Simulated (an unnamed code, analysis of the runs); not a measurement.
# Scatterers in a linear Rh chain, part 2 of 3

Wanted: T(E), conductance and thermopower of the chain with each of a few defects.

unnamed code; DFT PBE, plane waves, PAW; relaxation of a chain's period (the session's first sound run).

So far, conductance of the junction (G₀): step 5 (the open system, 14 atoms, defect SS set into the chain) 2.35. Also conductance of the lead as this run defines it (G₀): step 3 (the wire at its relaxed period) 4.74.

### Step 6. Conductance and thermopower from T(E), 14 atoms

This step: Landauer integrals over the computed T(E), interpolated linearly between its energies (analysis of the runs above).

Conductance and thermopower are moments of T(E) over the thermal window; sliding the window along E stands for a gate that leaves T(E) rigid.

This step gave:

```yaml
conductance_at_300_k_interpolated_from_t_e: 2.349 G₀
thermopower_at_300_k: -3.864 μV/K
lorenz_number_over_l0: 0.9774
spin_polarisation_of_the_transmission: 4.723 %
```

T(E) held rigid; rough near sharp steps of T(E). Table of conductance at 300 K by shift of the leads' level:

shift of the leads' level (eV), conductance at 300 K (G₀) and a bar from the least value:
```
    -1.65       2.79 ##############################
    -1.55       2.80 ##############################
    -1.45       2.76 ##############################
    -1.40       2.73 #############################
    -1.30       2.64 ############################
    -1.20       2.59 ###########################
    -1.10       2.53 ##########################
    -1.05       2.53 ##########################
    -0.95       2.60 ###########################
    -0.85       2.59 ###########################
    -0.75       2.38 #########################
    -0.65       2.11 #####################
    -0.60       2.03 ####################
    -0.50       1.89 ##################
    -0.40       1.62 ###############
    -0.30       1.68 ###############
    -0.20       1.94 ###################
    -0.15       1.99 ###################
    -0.05       2.27 #######################
     0.05       2.40 #########################
     0.15       2.35 ########################
     0.20       2.25 #######################
     0.30       2.01 ####################
     0.40       1.80 #################
     0.50       1.71 ################
     0.60       1.63 ###############
     0.65       1.55 ##############
     0.75       1.44 ############
     0.85       1.23 #########
     0.95       0.80 ####
     1.05       0.57 #
     1.10       0.53 
     1.20       0.51 
     1.30       0.53 
     1.40       0.55 #
     1.45       0.57 #
     1.55       0.60 #
     1.65       0.64 ##
```

T(E) held rigid; rough near sharp steps of T(E). Table of thermopower at 300 K by shift of the leads' level:

```csv
shift of the leads' level (eV),thermopower at 300 K (μV/K)
-1.65,-0.633
-1.55,0.380
-1.45,1.38
-1.40,2.04
-1.30,2.22
-1.20,1.37
-1.10,0.889
-1.05,-0.821
-0.95,-1.28
-0.85,2.58
-0.75,8.70
-0.65,7.21
-0.60,5.32
-0.50,7.16
-0.40,10.1
-0.30,-13.5
-0.20,-3.25
-0.15,-7.76
-0.05,-6.92
0.05,-1.95
0.15,4.91
0.20,7.02
0.30,8.86
0.40,6.27
0.50,2.32
0.60,6.01
0.65,6.99
0.75,5.04
0.85,22.6
0.95,32.0
1.05,15.7
1.10,8.09
1.20,-0.245
1.30,-3.35
1.40,-3.94
1.45,-4.05
1.55,-3.95
1.65,-4.06
```

The two levels move by half the bias each and T(E) is held rigid. Current from the zero-bias T(E) against bias:

```csv
bias (V),current from the zero-bias T(E) (μA)
0.000,0
0.100,18.2
0.200,36.0
0.300,53.2
0.400,69.7
0.500,85.6
0.600,101
0.700,114
0.800,128
0.900,141
1.000,155
1.100,169
1.200,183
1.300,197
1.400,211
1.500,226
1.600,241
1.700,256
1.800,270
1.900,284
2.000,297
```

By hand, Mott's formula: S = −(π²k²T/3e) d ln T/dE, and π²k²T/3e = 7.33 μV/K × eV at 300 K. The computed T is 4.47 at -0.075 eV and 4.91 at +0.065 eV (both spins added), so d ln T/dE ≈ 0.670 per eV and S ≈ -4.91 μV/K, against -3.86 from the integrals.

The thermopower is -3.86 μV/K. The Lorenz ratio is 0.98, where the Wiedemann-Franz law gives 1. Moving the level by up to 0.1 eV either way gives -9.9 to 1.5 μV/K.

### Step 7. Relaxing the junction, 12 atoms, defect one Rh replaced by Ba

This step: DFT PBE, plane waves, PAW; relaxation of a junction in a chain, ends held (unnamed code).

System of this step: linear Rh chain, one Rh replaced by Ba. The cell holds 12 atoms: 11 Rh and 1 Ba. Cell: a = 7.500 Å, b = 7.500 Å, c = 28.243 Å, α = 90.0°, β = 90.0°, γ = 90.0°. Regions: held atoms, 7 atoms (7 Rh); free atoms, 5 atoms (4 Rh and 1 Ba). Vacuum lies along a and b. The structure's axis is c.

5 atoms at the defect are free to relax, while 7 stay where the perfect chain has them, so that the ends still repeat as a lead.

Contents of input.yaml:

```yaml
crystal:
  lattice:
    - [7.5, 0.0, 0.0]
    - [0.0, 7.5, 0.0]
    - [0.0, 0.0, 28.2434921833]
  atoms:
    - { symbol: Rh, position: [0.5, 0.5, 0.0], spin: 0.36 }
    - { symbol: Rh, position: [0.5, 0.5, 0.079456334], spin: 0.36 }
    - { symbol: Rh, position: [0.5, 0.5, 0.158912668], spin: 0.36 }
    - { symbol: Rh, position: [0.5, 0.5, 0.238369002], spin: 0.36 }
    - { symbol: Rh, position: [0.5, 0.5, 0.317825336], spin: 0.36 }
    - { symbol: Rh, position: [0.5, 0.5, 0.39728167], spin: 0.36 }
    - { symbol: Ba, position: [0.5, 0.5, 0.5] }
    - { symbol: Rh, position: [0.5, 0.5, 0.60271833], spin: 0.36 }
    - { symbol: Rh, position: [0.5, 0.5, 0.682174664], spin: 0.36 }
    - { symbol: Rh, position: [0.5, 0.5, 0.761630998], spin: 0.36 }
    - { symbol: Rh, position: [0.5, 0.5, 0.841087332], spin: 0.36 }
    - { symbol: Rh, position: [0.5, 0.5, 0.920543666], spin: 0.36 }
magnetization:
  spin_polarized: true
kpoints:
  mp_grid: { grid: [1, 1, 3] }
scf:
  occupations: { method: fermi_dirac, width: 0.05 }
hamiltonian:
  xc: pbe
relax:
  constraints: [{ sites: [0, 1, 2, 3, 9, 10, 11] }]
  f_tol: 0.03
  max_steps: 40
```

Started as:

```bash
$ dft run input.yaml --threads 4 --pin off --max-ram 8192MiB --backend cpu --events-out ev --progress --plain --runs-dir out
```

Run time: 2 min. Hardware: 4 threads of Intel Xeon Platinum 8259CL at 2.50GHz (Skylake/Cascade Lake), shared host; peak memory 3.4 GiB.

Relaxation path:

```csv
step,energy less that of the first step (eV),largest force component (eV/Å)
1,0.0000,1.1932
2,-0.1104,0.6356
3,-0.1789,0.1934
4,-0.1879,0.0300
5,-0.1882,0.0023
```

Forces are held to the 16 operations that the run works with; a distortion that breaks them can't arise in this run.

The atoms that moved most (Å):

```csv
atom,dx,dy,dz,length
Rh8,0.000,0.000,-0.213,0.213
Rh6,0.000,0.000,0.213,0.213
Rh5,0.000,0.000,0.021,0.021
Rh9,0.000,0.000,-0.021,0.021
```

The relaxed structure:

```cif
data_structure
_symmetry_space_group_name_H-M 'P 1'
_symmetry_Int_Tables_number 1
_cell_length_a 7.5000
_cell_length_b 7.5000
_cell_length_c 28.2435
_cell_angle_alpha 90.000
_cell_angle_beta 90.000
_cell_angle_gamma 90.000
_cell_volume 1588.70
loop_
_atom_site_label
_atom_site_type_symbol
_atom_site_fract_x
_atom_site_fract_y
_atom_site_fract_z
_atom_site_occupancy
Rh1 Rh 0.50000 0.50000 0.00000 1
Rh2 Rh 0.50000 0.50000 0.07946 1
Rh3 Rh 0.50000 0.50000 0.15891 1
Rh4 Rh 0.50000 0.50000 0.23837 1
Rh5 Rh 0.50000 0.50000 0.31857 1
Rh6 Rh 0.50000 0.50000 0.40482 1
Ba7 Ba 0.50000 0.50000 0.50000 1
Rh8 Rh 0.50000 0.50000 0.59518 1
Rh9 Rh 0.50000 0.50000 0.68143 1
Rh10 Rh 0.50000 0.50000 0.76163 1
Rh11 Rh 0.50000 0.50000 0.84109 1
Rh12 Rh 0.50000 0.50000 0.92054 1
```

Numbers from this step:

```
energy at zero smearing : -76346.1205 eV
total moment            : 5.263 μB
absolute moment         : 5.780 μB
```

Site moment by atom:

```csv
atom,site moment (μB)
Rh1,0.523
Rh2,0.219
Rh3,-0.032
Rh4,0.229
Rh5,0.681
Rh6,0.612
Ba7,0.011
Rh8,0.612
Rh9,0.681
Rh10,0.229
Rh11,-0.032
Rh12,0.219
```

The largest force component on a free atom ends at 0.002 eV/Å, under the limit of 0.03. Ba ends nearest to Rh at 2.69 Å and Rh at 2.69 Å.

### Step 8. Transmission between the leads, 12 atoms, defect one Rh replaced by Ba

This step: DFT PBE, plane waves, PAW; transmission of a junction in a chain (unnamed code).

The transmission is computed for this geometry in the same way.

Contents of input.yaml:

```yaml
crystal:
  lattice:
    - [7.5, 0.0, 0.0]
    - [0.0, 7.5, 0.0]
    - [0.0, 0.0, 28.2434921833]
  atoms:
    - { symbol: Rh, position: [0.5, 0.5, 0.0], spin: 0.36 }
    - { symbol: Rh, position: [0.5, 0.5, 0.079456334], spin: 0.36 }
    - { symbol: Rh, position: [0.5, 0.5, 0.158912668], spin: 0.36 }
    - { symbol: Rh, position: [0.5, 0.5, 0.238369002], spin: 0.36 }
    - { symbol: Rh, position: [0.5, 0.5, 0.3185688796], spin: 0.68 }
    - { symbol: Rh, position: [0.5, 0.5, 0.4048170112], spin: 0.61 }
    - { symbol: Ba, position: [0.5, 0.5, 0.5] }
    - { symbol: Rh, position: [0.5, 0.5, 0.5951829888], spin: 0.61 }
    - { symbol: Rh, position: [0.5, 0.5, 0.6814311204], spin: 0.68 }
    - { symbol: Rh, position: [0.5, 0.5, 0.761630998], spin: 0.36 }
    - { symbol: Rh, position: [0.5, 0.5, 0.841087332], spin: 0.36 }
    - { symbol: Rh, position: [0.5, 0.5, 0.920543666], spin: 0.36 }
magnetization:
  spin_polarized: true
kpoints:
  mp_grid: { grid: [1, 1, 5] }
scf:
  occupations: { method: fermi_dirac, width: 0.05 }
hamiltonian:
  xc: pbe
output:
  transmission:
    e_range: [-2, 2]
    de: 0.035
    kmesh: [1, 1]
    reduced_basis: true
    leads: [[11, 0]]
  dos: { projected: true, e_range: [-4, 3] }
  write_potential: true
  write_density: true
  volumetric_format: npy
```

Elapsed: 3.5 min, on 4 threads; peak memory 3.7 GiB; 13 min of CPU time.

Numbers from this step:

```yaml
energy_at_zero_smearing: -76346.1184 eV
total_moment: 5.249 μB
absolute_moment: 5.777 μB
transmission_at_the_energy_nearest_the_fermi_level_spin_up: 1.000
transmission_at_the_energy_nearest_the_fermi_level_spin_down: 1.433
step_of_the_lead_s_hamiltonian: 124.2 meV
conductance_of_the_junction: 1.273 G₀
```

The transmission by energy, zero at the Fermi level:

```csv
energy (eV),spin up,spin down
-2.000,0.711,0.499
-1.895,0.844,0.577
-1.790,0.987,0.676
-1.685,1.12,0.801
-1.615,1.19,0.897
-1.510,1.26,1.06
-1.405,1.29,1.21
-1.300,1.29,1.34
-1.195,1.28,1.42
-1.090,1.27,1.44
-0.985,1.31,1.41
-0.915,1.42,1.35
-0.810,1.44,1.26
-0.705,1.41,1.17
-0.600,1.44,1.11
-0.495,1.59,1.12
-0.390,1.39,1.19
-0.285,1.28,1.28
-0.215,1.19,1.34
-0.110,1.08,1.48
-0.005,1.00,1.43
0.065,0.964,2.08
0.100,0.950,1.44
0.205,0.925,1.45
0.310,0.915,1.46
0.415,0.914,1.45
0.485,0.917,1.42
0.590,0.922,1.36
0.695,0.929,1.27
0.800,0.937,1.17
0.905,0.949,1.07
1.010,0.985,1.00
1.045,0.996,0.983
1.115,0.897,0.958
1.185,0.903,0.942
1.290,0.913,0.929
1.395,0.925,0.926
1.500,0.940,0.929
1.605,0.958,0.940
1.710,0.977,0.958
1.815,0.995,0.977
1.885,1.000,0.989
```

The open channels of the lead by energy, zero at the Fermi level:

```csv
energy (eV),spin up,spin down
-2.00,3,3
-1.90,3,3
-1.79,3,3
-1.69,3,3
-1.58,5,3
-1.48,5,3
-1.37,5,3
-1.23,5,5
-1.12,6,5
-1.02,6,5
-0.92,6,6
-0.81,6,6
-0.70,6,6
-0.60,6,6
-0.49,6,6
-0.39,6,6
-0.28,4,6
-0.18,4,6
-0.07,4,6
-0.01,4,6
0.07,4,6
0.17,4,4
0.28,4,4
0.38,4,4
0.48,4,4
0.59,4,4
0.69,4,4
0.80,4,4
0.91,4,4
1.01,3,4
1.11,1,4
1.22,1,4
1.36,1,3
1.47,1,3
1.57,1,1
1.68,1,1
1.78,1,1
1.89,1,1
1.99,1,1
```

Projected DOS an atom over height of the atomic layer and energy from the Fermi level. Layers: Rh Rh Rh Rh Rh Rh Ba Rh Rh Rh Rh Rh (hydrogen named only where alone); broadened by a Gaussian of 0.15 eV, since few k-points sample the long cell.

Ten even steps from '0' (0.00 states/eV) to '9' (5.95 states/eV), each cell a mean:
```
111000000011
433110001133
222210001222
012321012321
122321012322
432344044323
555457075455
467569096576
565589098556
666668086666
657756065775
644644044644
231323032313
111113031111
101012021010
101021012010
111021012011
111121012111
210210001201
111220002211
123320002332
444210001244
```
Columns: height of the atomic layer (Å) from 0 to 26.0 (not evenly spaced); rows upwards: energy from the Fermi level (eV) from -3.98 to 1.47.

The conductance is 1.27 G₀, with 4 spin-up and 6 spin-down channels open in the lead. The lead's Hamiltonian steps by 124.2 meV, which the program calls too much for a lead. The largest term of the program's error estimate is 20 %.

### Step 9. Conductance and thermopower from T(E), 12 atoms

This step: Landauer integrals over the computed T(E), interpolated linearly between its energies (analysis of the runs above).

This step gave:

```
conductance at 300 K, interpolated from T(E) : 1.266 G₀
thermopower at 300 K                         : -4.032 μV/K
Lorenz number over L0                        : 1.016
spin polarisation of the transmission        : -18.51 %
```

T(E) held rigid; rough near sharp steps of T(E). Conductance at 300 K against shift of the leads' level:

```csv
shift of the leads' level (eV),conductance at 300 K (G₀)
-1.65,1.00
-1.55,1.12
-1.40,1.25
-1.30,1.31
-1.20,1.35
-1.10,1.36
-0.95,1.37
-0.85,1.37
-0.75,1.31
-0.65,1.28
-0.50,1.32
-0.40,1.29
-0.30,1.28
-0.15,1.27
-0.05,1.25
0.05,1.32
0.15,1.21
0.30,1.19
0.40,1.18
0.50,1.17
0.65,1.12
0.75,1.08
0.85,1.03
0.95,1.00
1.10,0.953
1.20,0.924
1.30,0.922
1.40,0.927
1.55,0.941
1.65,0.957
```

T(E) held rigid; rough near sharp steps of T(E). Thermopower at 300 K against shift of the leads' level:

```csv
shift of the leads' level (eV),thermopower at 300 K (μV/K)
-1.65,-8.67
-1.55,-6.97
-1.45,-5.18
-1.40,-4.25
-1.30,-2.63
-1.20,-1.21
-1.10,-0.204
-1.05,-0.317
-0.95,-0.925
-0.85,2.11
-0.75,2.82
-0.65,0.327
-0.60,-1.59
-0.50,0.445
-0.40,0.834
-0.30,0.738
-0.20,0.497
-0.15,0.0536
-0.05,0.369
0.05,-1.16
0.15,4.31
0.20,1.24
0.30,0.265
0.40,0.627
0.50,1.36
0.60,2.23
0.65,2.62
0.75,3.07
0.85,2.79
0.95,1.54
1.05,2.85
1.10,3.89
1.20,0.748
1.30,-0.150
1.40,-0.542
1.45,-0.682
1.55,-1.03
1.65,-1.31
```

The two levels move by half the bias each and T(E) is held rigid. Current from the zero-bias T(E) against bias:

```csv
bias (V),current from the zero-bias T(E) (μA)
0.000,0
0.100,9.87
0.200,19.8
0.300,29.5
0.400,39.0
0.500,48.6
0.600,58.1
0.700,67.7
0.800,77.3
0.900,86.9
1.000,96.5
1.100,106
1.200,116
1.300,125
1.400,134
1.500,143
1.600,153
1.700,162
1.800,171
1.900,180
2.000,190
```

The thermopower is -4.03 μV/K. The Lorenz ratio is 1.02, where the Wiedemann-Franz law gives 1. Moving the level by up to 0.1 eV either way gives -4.0 to 7.3 μV/K.

### Step 10. Relaxation of the scattering region, 12 atoms, defect one Rh replaced by Li

This step: DFT PBE, plane waves, PAW; relaxation of a junction in a chain, ends held (unnamed code).

System of this step: linear Rh chain, one Rh replaced by Li. The cell holds 12 atoms: 11 Rh and 1 Li. Cell: a = 7.500 Å, b = 7.500 Å, c = 26.677 Å, α = 90.0°, β = 90.0°, γ = 90.0°. Regions: held atoms, 7 atoms (7 Rh); free atoms, 5 atoms (4 Rh and 1 Li). Vacuum lies along a and b. The structure's axis is c.

Contents of input.yaml:

```yaml
crystal:
  lattice:
    - [7.5, 0.0, 0.0]
    - [0.0, 7.5, 0.0]
    - [0.0, 0.0, 26.6774921833]
  atoms:
    - { symbol: Rh, position: [0.5, 0.5, 0.0], spin: 0.36 }
    - { symbol: Rh, position: [0.5, 0.5, 0.084120514], spin: 0.36 }
    - { symbol: Rh, position: [0.5, 0.5, 0.168241028], spin: 0.36 }
    - { symbol: Rh, position: [0.5, 0.5, 0.252361541], spin: 0.36 }
    - { symbol: Rh, position: [0.5, 0.5, 0.336482055], spin: 0.36 }
    - { symbol: Rh, position: [0.5, 0.5, 0.420602569], spin: 0.36 }
    - { symbol: Li, position: [0.5, 0.5, 0.5] }
    - { symbol: Rh, position: [0.5, 0.5, 0.579397431], spin: 0.36 }
    - { symbol: Rh, position: [0.5, 0.5, 0.663517945], spin: 0.36 }
    - { symbol: Rh, position: [0.5, 0.5, 0.747638459], spin: 0.36 }
    - { symbol: Rh, position: [0.5, 0.5, 0.831758972], spin: 0.36 }
    - { symbol: Rh, position: [0.5, 0.5, 0.915879486], spin: 0.36 }
magnetization:
  spin_polarized: true
kpoints:
  mp_grid: { grid: [1, 1, 3] }
scf:
  occupations: { method: fermi_dirac, width: 0.05 }
hamiltonian:
  xc: pbe
relax:
  constraints: [{ sites: [0, 1, 2, 3, 9, 10, 11] }]
  f_tol: 0.03
  max_steps: 40
```

Elapsed: 1.8 min, on 4 threads; peak memory 3.1 GiB; 6.8 min of CPU time.

Step by step:

```csv
step,energy less that of the first step (eV),largest force component (eV/Å)
1,0.0000,1.2593
2,-0.2497,0.7801
3,-0.3154,0.2350
4,-0.3178,0.0811
5,-0.3180,0.0015
```

Forces are held to the 16 operations that the run works with; a distortion that breaks them can't arise in this run.

The atoms that moved most (Å):

```csv
atom,dx,dy,dz,length
Rh8,0.000,0.000,0.174,0.174
Rh6,0.000,0.000,-0.174,0.174
Rh9,0.000,0.000,0.107,0.107
Rh5,0.000,0.000,-0.107,0.107
```

This step gave:

| Item | Value |
| --- | --- |
| energy at zero smearing | -70599.1826 eV |
| total moment | 4.178 μB |
| absolute moment | 4.289 μB |

Site moment by atom:

```csv
atom,site moment (μB)
Rh1,0.329
Rh2,0.307
Rh3,0.178
Rh4,0.113
Rh5,0.271
Rh6,0.424
Li7,0.023
Rh8,0.424
Rh9,0.271
Rh10,0.113
Rh11,0.178
Rh12,0.307
```

The largest force component on a free atom ends at 0.001 eV/Å, under the limit of 0.03. Li ends nearest to Rh at 2.29 Å and Rh at 2.29 Å.

(Continued in part 3 of 3.)

[Logs are printed without paths, hosts, clocks, repeated set-up lines and the standing remarks that a program may print on its own settings, such as how far it seeks lower states.]

[Hosts, paths, dates, database ids (printed as entryN), source tags and the programs' standing remarks are cut or masked in the printed files.]
